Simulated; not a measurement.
# WS2 monolayer (2H): phonon inputs changed, part 2 of 2

Wanted: the effect of changed and faulty phonon settings on WS2 monolayer (2H).

DFT PBEsol, scalar-relativistic, plane waves, PAW.

So far, highest frequency on the path or at a solved wavevector (cm⁻¹): step 3 (phonons on a q mesh) 438.

## Step 5: Test: response accuracy low

The change under test: response accuracy low. The key sets when the response loops end. Against the base run the input also has a 2×2×1 q mesh and its own field response in place of the typed tensors.

File input.yaml:

```yaml
crystal:
  lattice:
    - [3.1456668294, 0.0, 0.0]
    - [-1.5728334147, 2.7242273861, 0.0]
    - [0.0, 0.0, 30.0]
  atoms:
    - { symbol: W, position: [0.3333333333, 0.6666666667, 0.3333333333] }
    - { symbol: S, position: [0.6666666667, 0.3333333333, 0.3855613027] }
    - { symbol: S, position: [0.6666666667, 0.3333333333, 0.281105364] }
  periodic: [true, true, false]
kpoints:
  mp_grid: { grid: [12, 12, 1] }
hamiltonian:
  xc: pbesol
scf:
  occupations: { method: fixed }
output:
  eigenvalues: true
phonons:
  method: dfpt
  dielectric: true
  qmesh: [2, 2, 1]
  temperatures: { t_max: 1000, t_step: 50 }
  qpath:
    path:
      - [0.0, 0.0, 0.0]
      - [0.5, 0.0, 0.0]
      - [0.33333333, 0.33333333, 0.0]
      - [0.0, 0.0, 0.0]
    npoints: 10
  isolated: true
  response_accuracy: low
```

Run with:

```bash
$ dft run input.yaml --threads 8 --pin off --max-ram 14336MiB --backend cpu --events-out ev --progress --plain --runs-dir out
```

Numbers of over 12 decimals in the logs are rounded to 6 here.

The log of the run:

```text
[...]
Crystal: 3 atoms, lattice volume = 257.085 Å³
Basis set: ecut = 420 eV, 4961 PW (Γ), exchange–correlation on 48×48×432 points (8 copies of the dense FFT grid, shifted against one another)
Bands: 17, of which v1, the nominal top of the filled ones, is band 13 counted from 1 (12 counted from 0)
Symmetry: 12 space group operations
k-points: 43 of 144 (irreducible under 2 space group operations, time reversal used)
[...]
SCF iter   1: F=—  HF=-12029.063177 eV  |F-HF|=—  |Δ(HF+E_count)|=         —  Δρ=4.38e-3  dr2=1.17e-1  ethr=1.77e-3  ⟨swp⟩=8.2  Hψ=5093  notcnv=0  defer=81
[...]
SCF iter  10: F=-12029.054638 eV  HF=-12029.054638 eV  |F-HF|=6.73e-11  |Δ(HF+E_count)|=  6.24e-10  Δρ=7.44e-8  dr2=9.67e-12  ethr=1.00e-12  ⟨swp⟩=22.3  Hψ=9408  notcnv=0
SCF 1 converged in 10 iterations: F = -12029.054638 eV  dr2 = 9.67e-12
[...]
Bands: 14, of which v1, the nominal top of the filled ones, is band 13 counted from 1 (12 counted from 0)
k-points: 56
[...]
Eigensolver: Dense (56 Hₖ)
SCF iter   1: F=—  HF=-12029.048214 eV  |F-HF|=—  |Δ(HF+E_count)|=         —  Δρ=8.68e-5  dr2=3.96e-6  ethr=1.00e-1
[...]
SCF iter   4: F=-12029.048215 eV  HF=-12029.048215 eV  |F-HF|=4.42e-10  |Δ(HF+E_count)|=   9.74e-7  Δρ=1.97e-6  dr2=3.64e-9  ethr=4.04e-9
SCF 1 converged in 4 iterations: F = -12029.048215 eV  dr2 = 3.64e-9
[...]
SCF converged after 10 iterations
Free energy (F): -12029.054638 eV
[...]
Internal energy: -12029.054638 eV  (E = F + TS)
E sigma→0 (E₀):  -12029.054638 eV
Fermi energy:    -5.739785 eV
[...]
--- Band table (eV; the first three rows and the last of 43) ---
  k-point 0: bands = [... 9 lower, -7.9210, -7.3087, -7.3087, -5.8656, -2.7492, -2.7492, -2.5717, -2.5717]
  k-point 1: bands = [... 9 lower, -8.3147, -7.4982, -7.1239, -5.9145, -2.8848, -2.8604, -2.6825, -2.5254]
  k-point 2: bands = [... 9 lower, -8.1453, -7.9378, -7.1262, -6.1607, -3.3443, -2.9205, -2.8559, -2.0154]
  k-point 42: bands = [... 9 lower, -9.3555, -9.1167, -7.6559, -6.3492, -3.2481, -2.3046, -2.2815, -0.4717]
[...]
ASR residual: 2.920e-4 → 0.000e0 eV/Å²; symmetrization residual: 1.985e-4 eV/Å²
  ASR residual per site (eV/Å²): 2.92e-4 1.37e-4 1.37e-4
  Γ frequencies (cm⁻¹): 0.00 0.00 0.00 295.28 295.28 355.55 355.55 416.16 437.86
  ε∞ (high-frequency dielectric tensor):
        3.584675     0.000000    -0.000000
        0.000000     3.584675    -0.000000
       -0.000000    -0.000000     1.170117
[...]
6.170456     0.000000    -0.000000
        0.000000     6.170456    -0.000000
       -0.000000    -0.000000     0.406124
[...]
Born effective charges Z* (e; rows j = field, columns β = displacement):
    site 0:
        -0.64254   -0.00000    0.00000
        -0.00000   -0.64254   -0.00000
         0.00000   -0.00000   -0.06092
    site 1:
         0.32127    0.00000    0.00000
         0.00000    0.32127   -0.00000
        -0.00000   -0.00000    0.03046
    site 2:
         0.32127    0.00000   -0.00000
         0.00000    0.32127    0.00000
        -0.00000    0.00000    0.03046
  Z* charge neutrality: 8.130e-4 e pre-enforcement
[...]
optical modes at Γ without the LO–TO term, one row a degenerate level:
      ω (cm⁻¹)  modes    IR ((D/Å)²/amu)
        295.28      2             0.0000
        355.55      2             0.4007
        416.16      1             0.0000
        437.86      1             0.0018
--- Phonons (arbitrary-q DFPT): 2 irreducible q on the 2×2×1 mesh ---
[...]
interpolated dispersion: 31 rows × 9 modes
[...]
```

Wall time 52 s (8 threads of Arm Neoverse V1, shared host); peak memory 1.3 GiB; 6.3 min of CPU time.

This step gave:

```yaml
sum_rule_residual_before_enforcement: 2.92e-4 eV/Å²
miss_of_the_charge_sum_rule: 8.13e-4 e
estimated_error_of_the_dielectric_tensor: 0.009987
estimated_error_of_the_born_charges: 0.01490 e
mean_frequency: 281.1 cm⁻¹
largest_born_charge_third_of_the_trace: -0.4486 e
lowest_mode_on_the_q_mesh_acoustic_modes_at_gamma_apart: 130.2 cm⁻¹
edges_of_the_widest_gap_between_branches_on_path_and_mesh: 177.7, 295.3 cm⁻¹
```

Frequencies (cm⁻¹) solved at each irreducible wavevector; negative means imaginary. Frequencies by wavevector, by row:

```csv
q in reciprocal lattice units,star,mode 1,mode 2,mode 3,mode 4,mode 5,mode 6,mode 7,mode 8,mode 9
0 0 0,1,0,0,0,295.3,295.3,355.6,355.6,416.2,437.9
0 -0.5 0,3,130.2,141.8,177.7,320.6,342.3,347.1,366.4,368.6,404.8
```

Without the LO-TO term. Patterns of degenerate modes are one choice out of their space. Modes at Γ, with each element's share of the kinetic energy:

```csv
mode,frequency (cm⁻¹),symmetry,W %,S %
1,0.0,acoustic,74,26
2,0.0,acoustic,74,26
3,0.0,acoustic,74,26
4,295.3,E'',0,100
5,295.3,E'',0,100
6,355.6,E',26,74
7,355.6,E',26,74
8,416.2,A1',0,100
9,437.9,A2'',26,74
```

With response accuracy low the modes at Γ move by less than 0.1 cm⁻¹.

## Step 6: Test: quadrupoles on

The change under test: quadrupoles on. Quadrupoles are the next order of the long-range response. Against the base run the input also has its own field response in place of the typed tensors and no q mesh.

input.yaml, the sections that differ from step 5:

```yaml
phonons:
  method: dfpt
  dielectric: true
  dynamical_quadrupoles: true
# crystal, kpoints, hamiltonian, scf, output: as in step 5
```

The log of the run:

```text
Error: invalid value for `phonons.dynamical_quadrupoles`: its long waves leave the slab's plane, and no form in the plane is built; remove the key
```

It took 0.13 s on 8 threads; peak memory 0.1 GiB.

The program refused the input before any cycle.

The program's message: “Error: invalid value for `phonons.dynamical_quadrupoles`: its long waves leave the slab's plane, and no form in the plane is built; remove the key”

## Step 7: Results

| Quantity | Value |
| --- | --- |
| highest optical mode at the zone centre (no LO-TO term), base | 438 cm⁻¹ |
| lowest optical zone-centre mode, base | 295 cm⁻¹ |
| highest optical mode at the zone centre (no LO-TO term), response accuracy low | 438 cm⁻¹ |
| lowest optical zone-centre mode, response accuracy low | 295 cm⁻¹ |

What this shows: With finite displacements in the unit cell alone the run was refused at the start: finite displacements without a supercell. With response accuracy low the modes at Γ move by less than 0.1 cm⁻¹. With quadrupoles on the run was refused at the start, since the program does not take that setting for this cell. In a sheet or slab the interpolated bending branch near Γ is rough, since the rotational sum rule isn't imposed. Dielectric tensors refer to the cell with its vacuum. The program warns that the interpolation holds no quadrupole term, so branches close to Γ can be off in this crystal. Spin-orbit coupling is left out, which can matter for the heavy elements here. The starting cell was built on a prototype and not taken from a measurement. These are harmonic frequencies at zero temperature: anharmonic shifts, linewidths and thermal expansion are left out.

[Logs are printed without paths, hosts, clocks, repeated set-up lines and the standing remarks that a program may print on its own settings, such as how far it seeks lower states.]

[Hosts, paths, dates, database ids (printed as entryN), source tags and the programs' standing remarks are cut or masked in the printed files.]
